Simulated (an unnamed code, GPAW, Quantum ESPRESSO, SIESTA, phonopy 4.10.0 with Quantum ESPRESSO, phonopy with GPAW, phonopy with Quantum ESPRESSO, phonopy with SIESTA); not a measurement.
# BaOs (Pm-3m): zone-centre modes from displaced atoms

Aim: the zone-centre modes of BaOs (Pm-3m) from the forces on displaced atoms, in more than one program.

Main program and level: Quantum ESPRESSO 7.5; DFT LDA, plane waves, GBRV ultrasoft pseudopotentials (first level).

The structure was built from a prototype and need not be the compound's stable phase.

**1. Starting point**

The structure is cubic, space group Pm-3m (No. 221). The conventional cell has a = 4.184 Å, b = 4.184 Å, c = 4.184 Å, α = 90.00°, β = 90.00°, γ = 90.00°. Nearest to Ba lie 8 Os at 3.62 Å. Nearest to Os lie 8 Ba at 3.62 Å. Farther neighbours are not listed.

**2. A first look**

A cheap run with smearing and empty bands tells whether the crystal has a gap, which sets the smearing width and the k meshes later on.

This step: DFT LDA, scalar-relativistic, plane waves, PAW; PAW set soft_1 (unnamed code).

File input.yaml:

```yaml
crystal:
  lattice:
    - [4.18400949, 0.0, 0.0]
    - [0.0, 4.18400949, 0.0]
    - [0.0, 0.0, 4.18400949]
  atoms:
    - { symbol: Ba, position: [0.0, 0.0, 0.0] }
    - { symbol: Os, position: [0.5, 0.5, 0.5] }
kpoints:
  mp_grid: { grid: [4, 4, 4] }
hamiltonian:
  xc: lda
  pseudopotentials: { kind: paw, paw: { folder: soft_1 }, xc_functional: pbe }
scf:
  occupations: { method: gaussian, width: 0.1 }
output:
  forces: true
  stress: true
  eigenvalues: true
```

Run with:

```
> dft run input.yaml --threads 4 --pin off --max-ram 9216MiB --backend cpu --events-out ev --progress --plain --runs-dir out
```

Numbers of over 12 decimals in the logs are rounded to 6 here.

The log of the run:

```text
Engine: dft, aarch64-unknown-linux-gnu
Pseudopotentials: kind: paw
Pseudopotential: Ba, paw, valence charge 10, recommended cutoff 420 eV (normal), soft_1/Ba.paw
Pseudopotential: Os, paw, valence charge 16, recommended cutoff 420 eV (normal), soft_1/Os.paw
Functional definition: SPW92
  exchange = slater_x
  correlation = pw_c
Crystal: 2 atoms, lattice volume = 73.245 Å³
Basis set: ecut = 420 eV, 1365 PW (Γ)
Bands: 17, of which v1, the nominal top of the filled ones, is band 13 counted from 1 (12 counted from 0)
Symmetry: 48 space group operations
Space group: Pm-3m (ITA 221), of the structure as read, at distance tolerance 4.2e-5 Å
k-points: 10 of 64
Non-local potential: Ba, projectors of the file, l = 0: 3, l = 1: 2, l = 2: 2, l = 3: 2
Non-local potential: Os, projectors of the file, l = 0: 3, l = 1: 2, l = 2: 2, l = 3: 1
[...]
E_ewald      = -2179.726614
  E_core_change = 0.645343  (= ΣΔE_core)
  E_smearing   = -0.029207  (= −TS)
  E_closure    = 0.000000  (closes the sum)
  Σ components = -16894.931897   (vs F -16894.931897, Δ=0.00e0)
--- Forces (eV/Å), atoms counted from 1 ---
  atom   1  Ba    -0.00000000     0.00000000     0.00000000
  atom   2  Os     0.00000000    -0.00000000    -0.00000000
  max |Σ_I F_I| component: 1.79e-29 eV/Å
--- Stress (GPa, compression-positive) ---
      -11.882223      -0.000000       0.000000
        0.000000     -11.882223      -0.000000
        0.000000      -0.000000     -11.882223
  P = ⅓ Tr σ = -11.8822 GPa (-118.822 kbar)
--- Band table (eV; the first three rows and the last of 10) ---
  k-point 0: bands = [... 9 lower, 6.9197, 6.9197, 8.1825, 8.1825, 8.1825, 11.4502, 11.4502, 13.9432]
  k-point 1: bands = [... 9 lower, 7.1256, 7.3284, 8.1416, 8.1416, 8.2469, 10.7458, 10.9915, 12.2950]
  k-point 2: bands = [... 9 lower, 7.3784, 7.9023, 8.1169, 8.1169, 8.3143, 8.6657, 10.5012, 11.4799]
  k-point 9: bands = [... 9 lower, 7.9146, 7.9146, 8.6739, 8.6739, 8.7627, 8.7627, 8.7627, 8.8501]
[key lines of the parts left out:]
SCF converged after 8 iterations
Free energy (F): -16894.931897 eV
Fermi energy:    8.192079 eV
```

The job ended after 0.73 s (4 threads of Arm Neoverse N1, shared host; peak memory 0.32 GiB).

Numbers from this step:

```
pressure          : -11.88 GPa
volume per atom   : 36.62 Å³
gap on the k-mesh : 0 eV
```

No gap opens on this mesh, so smearing is kept; the start stands at -12 GPa.

**3. Relaxing the cell, Quantum ESPRESSO LDA**

A level has its own equilibrium cell, which is sought here; levels that aren't relaxed below take the first one's cell. Plane waves with GBRV ultrasoft potentials: the basis doesn't move with the atoms and converges with the cutoff.

This step: DFT LDA, plane waves, GBRV ultrasoft pseudopotentials (Quantum ESPRESSO 7.5).

File relax.py:

```python
import os
import numpy as np
from ase.io import read, write
from ase.calculators.espresso import Espresso, EspressoProfile
from ase.constraints import FixSymmetry
from ase.optimize import BFGS
from ase.filters import FrechetCellFilter

def calculator(label):
    return Espresso(profile=EspressoProfile(command='mpirun -n 4 pw.x -nk 4', pseudo_dir=os.path.abspath('pseudo')), directory=label,
                    pseudopotentials={'Ba': 'Ba.upf', 'Os': 'Os.upf'}, kpts=(10, 10, 10),
                    input_data=dict(ecutwfc=54.0, ecutrho=324.0, occupations='smearing', smearing='fd', degauss=0.00735, conv_thr=1e-10,
                                    mixing_beta=0.7, electron_maxstep=200, tprnfor=True, tstress=True, disk_io='none'))

atoms = read('POSCAR')
atoms.set_constraint(FixSymmetry(atoms, symprec=1e-3))
atoms.calc = calculator('relax')
opt = BFGS(FrechetCellFilter(atoms), trajectory='relax.traj')
if not opt.run(fmax=0.002, steps=80):
    raise RuntimeError('relaxation not converged')
print('cell', atoms.cell.cellpar().round(4), 'volume per atom', round(atoms.get_volume() / len(atoms), 4))
```

File POSCAR:

```
Ba Os
 1.0000000000000000
     4.1840094900000002    0.0000000000000000    0.0000000000000000
     0.0000000000000000    4.1840094900000002    0.0000000000000000
     0.0000000000000000    0.0000000000000000    4.1840094900000002
 Ba  Os 
   1   1
Direct
  0.0000000000000000  0.0000000000000000  0.0000000000000000
  0.5000000000000000  0.5000000000000000  0.5000000000000000
```

Run with:

```
> python relax.py
```

The log of the run:

```text
[clock times left out]
Step          Energy          fmax
BFGS:    0    -3657.379435        2.554475
BFGS:    1    -3657.648146        2.377911
BFGS:    2    -3658.630553        0.694268
BFGS:    3    -3658.657143        0.522060
BFGS:    4    -3658.682865        0.053488
BFGS:    5    -3658.683017        0.003696
BFGS:    6    -3658.683003        0.000044
cell [ 3.6245  3.6245  3.6245 90.     90.     90.    ] volume per atom 23.8078
```

The steps of the relaxation:

```csv
step,energy less that of the first step (eV),volume (Å³)
1,0.0000,73.24
2,-0.2687,69.34
3,-1.2511,51.37
4,-1.2777,45.39
5,-1.3034,47.87
6,-1.3036,47.63
7,-1.3036,47.62
```

```csv
cell as run,before,after,change
a (Å),4.184,3.625,-13.4 %
b (Å),4.184,3.625,-13.4 %
c (Å),4.184,3.625,-13.4 %
volume (Å³/atom),36.62,23.81,-35.0 %
```

Final coordinates:

```cif
data_structure
_symmetry_space_group_name_H-M 'P 1'
_symmetry_Int_Tables_number 1
_cell_length_a 3.6245
_cell_length_b 3.6245
_cell_length_c 3.6245
_cell_angle_alpha 90.000
_cell_angle_beta 90.000
_cell_angle_gamma 90.000
_cell_volume 47.62
loop_
_atom_site_label
_atom_site_type_symbol
_atom_site_fract_x
_atom_site_fract_y
_atom_site_fract_z
_atom_site_occupancy
Ba1 Ba 0.00000 0.00000 0.00000 1
Os2 Os 0.50000 0.50000 0.50000 1
```

Numbers from this step:

```
volume per atom : 23.81 Å³
```

The cutoff is raised for this step, since the stress converges more slowly than the forces and a low one would shrink the cell.

**4. Forces on displaced atoms, Quantum ESPRESSO LDA (own cell)**

At the zone centre all cells move alike, so single atoms of the unit cell are moved, by 0.02 Å along the few directions that symmetry leaves unlike.

File forces.py:

```python
import os
import numpy as np
from ase.io import read, write
from ase.calculators.espresso import Espresso, EspressoProfile
from glob import glob

def calculator(label):
    return Espresso(profile=EspressoProfile(command='mpirun -n 4 pw.x -nk 4', pseudo_dir=os.path.abspath('pseudo')), directory=label,
                    pseudopotentials={'Ba': 'Ba.upf', 'Os': 'Os.upf'}, kpts=(10, 10, 10),
                    input_data=dict(ecutwfc=40.0, ecutrho=240.0, occupations='smearing', smearing='fd', degauss=0.00735, conv_thr=1e-10,
                                    mixing_beta=0.7, electron_maxstep=200, tprnfor=True, tstress=False, disk_io='none'))

forces = []
for name in sorted(glob('POSCAR-*')):
    atoms = read(name, format='vasp')
    atoms.calc = calculator(name.replace('POSCAR', 'disp'))
    forces.append(atoms.get_forces())
    print(name, 'energy', round(atoms.get_potential_energy(), 6), 'eV  largest force', round(float(abs(forces[-1]).max()), 5), 'eV/A', flush=True)
np.save('forces.npy', np.array(forces))
```

File POSCAR:

```
Ba Os
 1.0000000000000000
     3.6245121999999990    0.0000000000000000    0.0000000000000000
     0.0000000000000000    3.6245121999999990    0.0000000000000000
     0.0000000000000000    0.0000000000000000    3.6245121999999990
 Ba  Os 
   1   1
Direct
  0.0000000000000000  0.0000000000000000  0.0000000000000000
  0.5000000000000000  0.5000000000000000  0.5000000000000000
```

File displace.py:

```python
import phonopy
from phonopy.interface.calculator import read_crystal_structure, write_supercells_with_displacements

cell, info = read_crystal_structure('POSCAR', interface_mode='vasp')
ph = phonopy.Phonopy(cell, supercell_matrix=[1, 1, 1], primitive_matrix='P')
ph.generate_displacements(distance=0.02)
write_supercells_with_displacements('vasp', ph.supercell, ph.supercells_with_displacements)
ph.save('phonopy_disp.yaml')
print(len(ph.supercells_with_displacements), 'displaced supercells of', len(ph.supercell), 'atoms')
```

Run with:

```
> python displace.py
> python forces.py
```

The log of the run:

```text
POSCAR-001 energy -3658.667396 eV  largest force 0.08099 eV/A
POSCAR-002 energy -3658.66742 eV  largest force 0.08099 eV/A
```

The largest force component is 0.081 eV/Å. The forces are taken at 40 Ry, well under the cutoff of the relaxation, so they carry a larger basis error.

**5. From forces to phonons, Quantum ESPRESSO LDA (own cell)**

Forces over shifts give the constants, symmetry fills in the rest, and the drift of the forces is removed so that the acoustic modes vanish at Γ.

File phonons.py:

```python
import numpy as np
import phonopy

ph = phonopy.load('phonopy_disp.yaml', produce_fc=False, is_nac=False)
f = np.load('forces.npy')
ph.forces = f - f.mean(axis=1, keepdims=True)
ph.produce_force_constants()
ph.symmetrize_force_constants()
ph.run_qpoints([[0, 0, 0]])
print('THz', np.round(ph.qpoints.frequencies[0], 3))
ph.set_irreps([0, 0, 0], degeneracy_tolerance=0.05)
ph.show_irreps()
```

Run with:

```
> python phonons.py
```

The log of the run:

```text
THz [-0.    -0.     0.     3.523  3.523  3.523]

-------------------------------
  Irreducible representations
-------------------------------
q-point: [0. 0. 0.]
Point group: m-3m
Point group at q-point: m-3m

Original rotation matrices:

     1         2         3         4         5         6
 --------  --------  --------  --------  --------  --------
  1  0  0  -1  0  0   0 -1  0   0  1  0  -1  0  0   1  0  0
  0  1  0   0 -1  0   1  0  0  -1  0  0   0 -1  0   0  1  0
  0  0  1   0  0 -1   0  0  1   0  0 -1   0  0  1   0  0 -1

     7         8         9        10        11        12
 --------  --------  --------  --------  --------  --------
  0  1  0   0 -1  0   1  0  0  -1  0  0   0 -1  0   0  1  0
 -1  0  0   1  0  0   0 -1  0   0  1  0  -1  0  0   1  0  0
  0  0  1   0  0 -1   0  0 -1   0  0  1   0  0 -1   0  0  1

    13        14        15        16        17        18
 --------  --------  --------  --------  --------  --------
 -1  0  0   1  0  0   0  1  0   0 -1  0   0  0  1   0  0 -1
  0  1  0   0 -1  0   1  0  0  -1  0  0   1  0  0  -1  0  0
  0  0 -1   0  0  1   0  0 -1   0  0  1   0  1  0   0 -1  0

    19        20        21        22        23        24
 --------  --------  --------  --------  --------  --------
  0  0  1   0  0 -1   0  0  1   0  0 -1   0  0  1   0  0 -1
  0 -1  0   0  1  0  -1  0  0   1  0  0   0  1  0   0 -1  0
  1  0  0  -1  0  0   0 -1  0   0  1  0  -1  0  0   1  0  0

    25        26        27        28        29        30
 --------  --------  --------  --------  --------  --------
  0  0 -1   0  0  1   0  0 -1   0  0  1   0  0 -1   0  0  1
  1  0  0  -1  0  0   0 -1  0   0  1  0  -1  0  0   1  0  0
  0 -1  0   0  1  0  -1  0  0   1  0  0   0  1  0   0 -1  0

    31        32        33        34        35        36
 --------  --------  --------  --------  --------  --------
  0  0 -1   0  0  1   0  1  0   0 -1  0   1  0  0  -1  0  0
[...]
37        38        39        40        41        42
 --------  --------  --------  --------  --------  --------
[...]
43        44        45        46        47        48
 --------  --------  --------  --------  --------  --------
[...]
Transformation matrix:

 1.000  0.000  0.000
 0.000  1.000  0.000
 0.000  0.000  1.000

Rotation matrices after transformation matrix:

     E         i        C4        S4       C4^2       sgh
 --------  --------  --------  --------  --------  --------
[...]
C4        S4       C4^2       sgh       C2        sgd
 --------  --------  --------  --------  --------  --------
[...]
C4^2       sgh       C2        sgd       C3        S6
 --------  --------  --------  --------  --------  --------
[...]
C2        sgd       C3        S6        C4        S4
 --------  --------  --------  --------  --------  --------
[...]
C3        S6        C2        sgd       C3        S6
 --------  --------  --------  --------  --------  --------
[...]
C4        S4        C3        S6        C4        S4
 --------  --------  --------  --------  --------  --------
[...]
0  1  0   0 -1  0   0  0  1   0  0 -1   0  0  1   0  0 -1
  1  0  0  -1  0  0   1  0  0  -1  0  0   0 -1  0   0  1  0

    C3        S6        C2        sgd       C3        S6
 --------  --------  --------  --------  --------  --------
  0 -1  0   0  1  0  -1  0  0   1  0  0   0 -1  0   0  1  0
  0  0  1   0  0 -1   0  0  1   0  0 -1   0  0 -1   0  0  1
 -1  0  0   1  0  0   0  1  0   0 -1  0   1  0  0  -1  0  0

    C2        sgd       C3        S6        C4        S4
 --------  --------  --------  --------  --------  --------
 -1  0  0   1  0  0   0  1  0   0 -1  0   1  0  0  -1  0  0
  0  0 -1   0  0  1   0  0 -1   0  0  1   0  0 -1   0  0  1
  0 -1  0   0  1  0  -1  0  0   1  0  0   0  1  0   0 -1  0

Character table:

  1 (  -0.000): T1u
    ( 3,   0.0) ( 3, 180.0) ( 1,   0.0) ( 1, 180.0) ( 1, 180.0) ( 1,   0.0)
    ( 1,   0.0) ( 1, 180.0) ( 1, 180.0) ( 1,   0.0) ( 1, 180.0) ( 1,   0.0)
    ( 1, 180.0) ( 1,   0.0) ( 1, 180.0) ( 1,   0.0) ( 0,   0.0) ( 0,   0.0)
    ( 1, 180.0) ( 1,   0.0) ( 0,   0.0) ( 0,   0.0) ( 1,   0.0) ( 1, 180.0)
    ( 0,   0.0) ( 0,   0.0) ( 1, 180.0) ( 1,   0.0) ( 0,   0.0) ( 0,   0.0)
    ( 1,   0.0) ( 1, 180.0) ( 0,   0.0) ( 0,   0.0) ( 1,   0.0) ( 1, 180.0)
    ( 0,   0.0) ( 0,   0.0) ( 1, 180.0) ( 1,   0.0) ( 0,   0.0) ( 0,   0.0)
    ( 1, 180.0) ( 1,   0.0) ( 0,   0.0) ( 0,   0.0) ( 1,   0.0) ( 1, 180.0)

  4 (   3.523): T1u
    ( 3,   0.0) ( 3, 180.0) ( 1,   0.0) ( 1, 180.0) ( 1, 180.0) ( 1,   0.0)
    ( 1,   0.0) ( 1, 180.0) ( 1, 180.0) ( 1,   0.0) ( 1, 180.0) ( 1,   0.0)
    ( 1, 180.0) ( 1,   0.0) ( 1, 180.0) ( 1,   0.0) ( 0,   0.0) ( 0,   0.0)
    ( 1, 180.0) ( 1,   0.0) ( 0,   0.0) ( 0,   0.0) ( 1,   0.0) ( 1, 180.0)
    ( 0,   0.0) ( 0,   0.0) ( 1, 180.0) ( 1,   0.0) ( 0,   0.0) ( 0,   0.0)
    ( 1,   0.0) ( 1, 180.0) ( 0,   0.0) ( 0,   0.0) ( 1,   0.0) ( 1, 180.0)
    ( 0,   0.0) ( 0,   0.0) ( 1, 180.0) ( 1,   0.0) ( 0,   0.0) ( 0,   0.0)
    ( 1, 180.0) ( 1,   0.0) ( 0,   0.0) ( 0,   0.0) ( 1,   0.0) ( 1, 180.0)
```

Worked out from the results:

| Property | Result |
| --- | --- |
| highest optical zone-centre mode (no LO-TO term) | 117.5 cm⁻¹ |
| lowest optical zone-centre mode | 117.5 cm⁻¹ |

No LO-TO term; unit eigenvectors of the mass-weighted matrix. Modes at Γ, with each element's share of the kinetic energy:

```csv
mode,frequency (cm⁻¹),symmetry,Ba %,Os %
1,0.0,T1u,42,58
2,0.0,T1u,42,58
3,0.0,T1u,42,58
4,117.5,T1u,58,42
5,117.5,T1u,58,42
6,117.5,T1u,58,42
```

Displacements in mode 6 (117.5 cm⁻¹), the largest set to 1:
```
Ba1  1.00  0.00  0.00
Os2 -0.72  0.00  0.00
```

The lowest optical mode at Γ lies at 118 cm⁻¹.

**6. The level's own cell, GPAW LDA**

A level has its own equilibrium cell, which is sought here; levels that aren't relaxed below take the first one's cell. Plane waves don't move with the atoms and converge with the cutoff; the PAW setups add fixed atomic parts.

This step: DFT LDA, scalar-relativistic, plane waves, GPAW PAW setups (GPAW 26.7.0).

File relax.py:

```python
import os
import numpy as np
from ase.io import read, write
from gpaw import GPAW, PW, FermiDirac
from ase.constraints import FixSymmetry
from ase.optimize import BFGS
from ase.filters import FrechetCellFilter

def calculator(label):
    return GPAW(mode=PW(650), xc='LDA', kpts={'size': (12, 12, 12), 'gamma': True}, occupations=FermiDirac(0.1),
                convergence={'forces': 1e-4, 'density': 1e-7}, maxiter=200, txt=label + '.txt')

atoms = read('POSCAR')
atoms.set_constraint(FixSymmetry(atoms, symprec=1e-3))
atoms.calc = calculator('relax')
opt = BFGS(FrechetCellFilter(atoms), trajectory='relax.traj')
if not opt.run(fmax=0.002, steps=80):
    raise RuntimeError('relaxation not converged')
print('cell', atoms.cell.cellpar().round(4), 'volume per atom', round(atoms.get_volume() / len(atoms), 4))
```

POSCAR is that of step 4.

Run with:

```
> mpirun -n 4 gpaw python relax.py
```

The log of the run:

```text
[clock times left out]
Step          Energy          fmax
BFGS:    0      -11.715476        0.074939
BFGS:    1      -11.715696        0.058608
BFGS:    2      -11.716058        0.000635
cell [ 3.6334  3.6334  3.6334 90.     90.     90.    ] volume per atom 23.9839
cell [ 3.6334  3.6334  3.6334 90.     90.     90.    ] volume per atom 23.9839
cell [ 3.6334  3.6334  3.6334 90.     90.     90.    ] volume per atom 23.9839
cell [ 3.6334  3.6334  3.6334 90.     90.     90.    ] volume per atom 23.9839
```

Step by step:

```csv
step,energy less that of the first step (eV),volume (Å³)
1,0.0000,47.62
2,-0.0002,47.69
3,-0.0006,47.97
```

```csv
"conventional cell, symmetrised",before,after,change
a (Å),3.625,3.633,+0.2 %
b (Å),3.625,3.633,+0.2 %
c (Å),3.625,3.633,+0.2 %
volume (Å³/atom),23.81,23.98,+0.7 %
```

Final coordinates:

```xyz
2
Lattice="3.6334 0.0000 0.0000 0.0000 3.6334 0.0000 0.0000 0.0000 3.6334" Properties=species:S:1:pos:R:3 pbc="T T T"
Ba    0.0000    0.0000    0.0000
Os    1.8167    1.8167    1.8167
```

Numbers from this step:

* volume per atom: 23.98 Å³

Its volume is 0.7 % above that of the first level. The cutoff is raised for this step, since the stress converges more slowly than the forces and a low one would shrink the cell.

**7. Displaced cells, GPAW LDA (own cell)**

File forces.py:

```python
import os
import numpy as np
from ase.io import read, write
from gpaw import GPAW, PW, FermiDirac
from glob import glob
from ase.parallel import parprint, world

def calculator(label):
    return GPAW(mode=PW(600), xc='LDA', kpts={'size': (12, 12, 12), 'gamma': True}, occupations=FermiDirac(0.1),
                convergence={'forces': 1e-4, 'density': 1e-7}, maxiter=200, txt=label + '.txt')

forces = []
for name in sorted(glob('POSCAR-*')):
    atoms = read(name, format='vasp')
    atoms.calc = calculator(name.replace('POSCAR', 'disp'))
    forces.append(atoms.get_forces())
    parprint(name, 'energy', round(atoms.get_potential_energy(), 6), 'eV  largest force', round(float(abs(forces[-1]).max()), 5), 'eV/A', flush=True)
if world.rank == 0:
    np.save('forces.npy', np.array(forces))
```

File POSCAR:

```
Ba Os
 1.0000000000000000
     3.6334260000000000    0.0000000000000000    0.0000000000000000
     0.0000000000000000    3.6334260000000000    0.0000000000000000
     0.0000000000000000    0.0000000000000000    3.6334260000000000
 Ba  Os 
   1   1
Direct
  0.0000000000000000  0.0000000000000000  0.0000000000000000
  0.5000000000000000  0.5000000000000000  0.5000000000000000
```

displace.py is that of step 4.

Run with:

```
> python displace.py
> mpirun -n 4 gpaw python forces.py
```

The log of the run:

```text
POSCAR-001 energy -11.648524 eV  largest force 0.08395 eV/A
POSCAR-002 energy -11.648524 eV  largest force 0.08395 eV/A
```

Numbers from this step:

```yaml
net_force_left_over_by_displaced_cell: 0, 0 eV/Å
```

The largest force component is 0.084 eV/Å.

[end of part 1 of 2]

[Host names and launcher messages were left out of these logs when they were recorded.]

[Logs are printed without paths, hosts, clocks, repeated set-up lines and the standing remarks that a program may print on its own settings, such as how far it seeks lower states.]

[Hosts, paths, dates, database ids (printed as entryN), source tags and the programs' standing remarks are cut or masked in the printed files.]
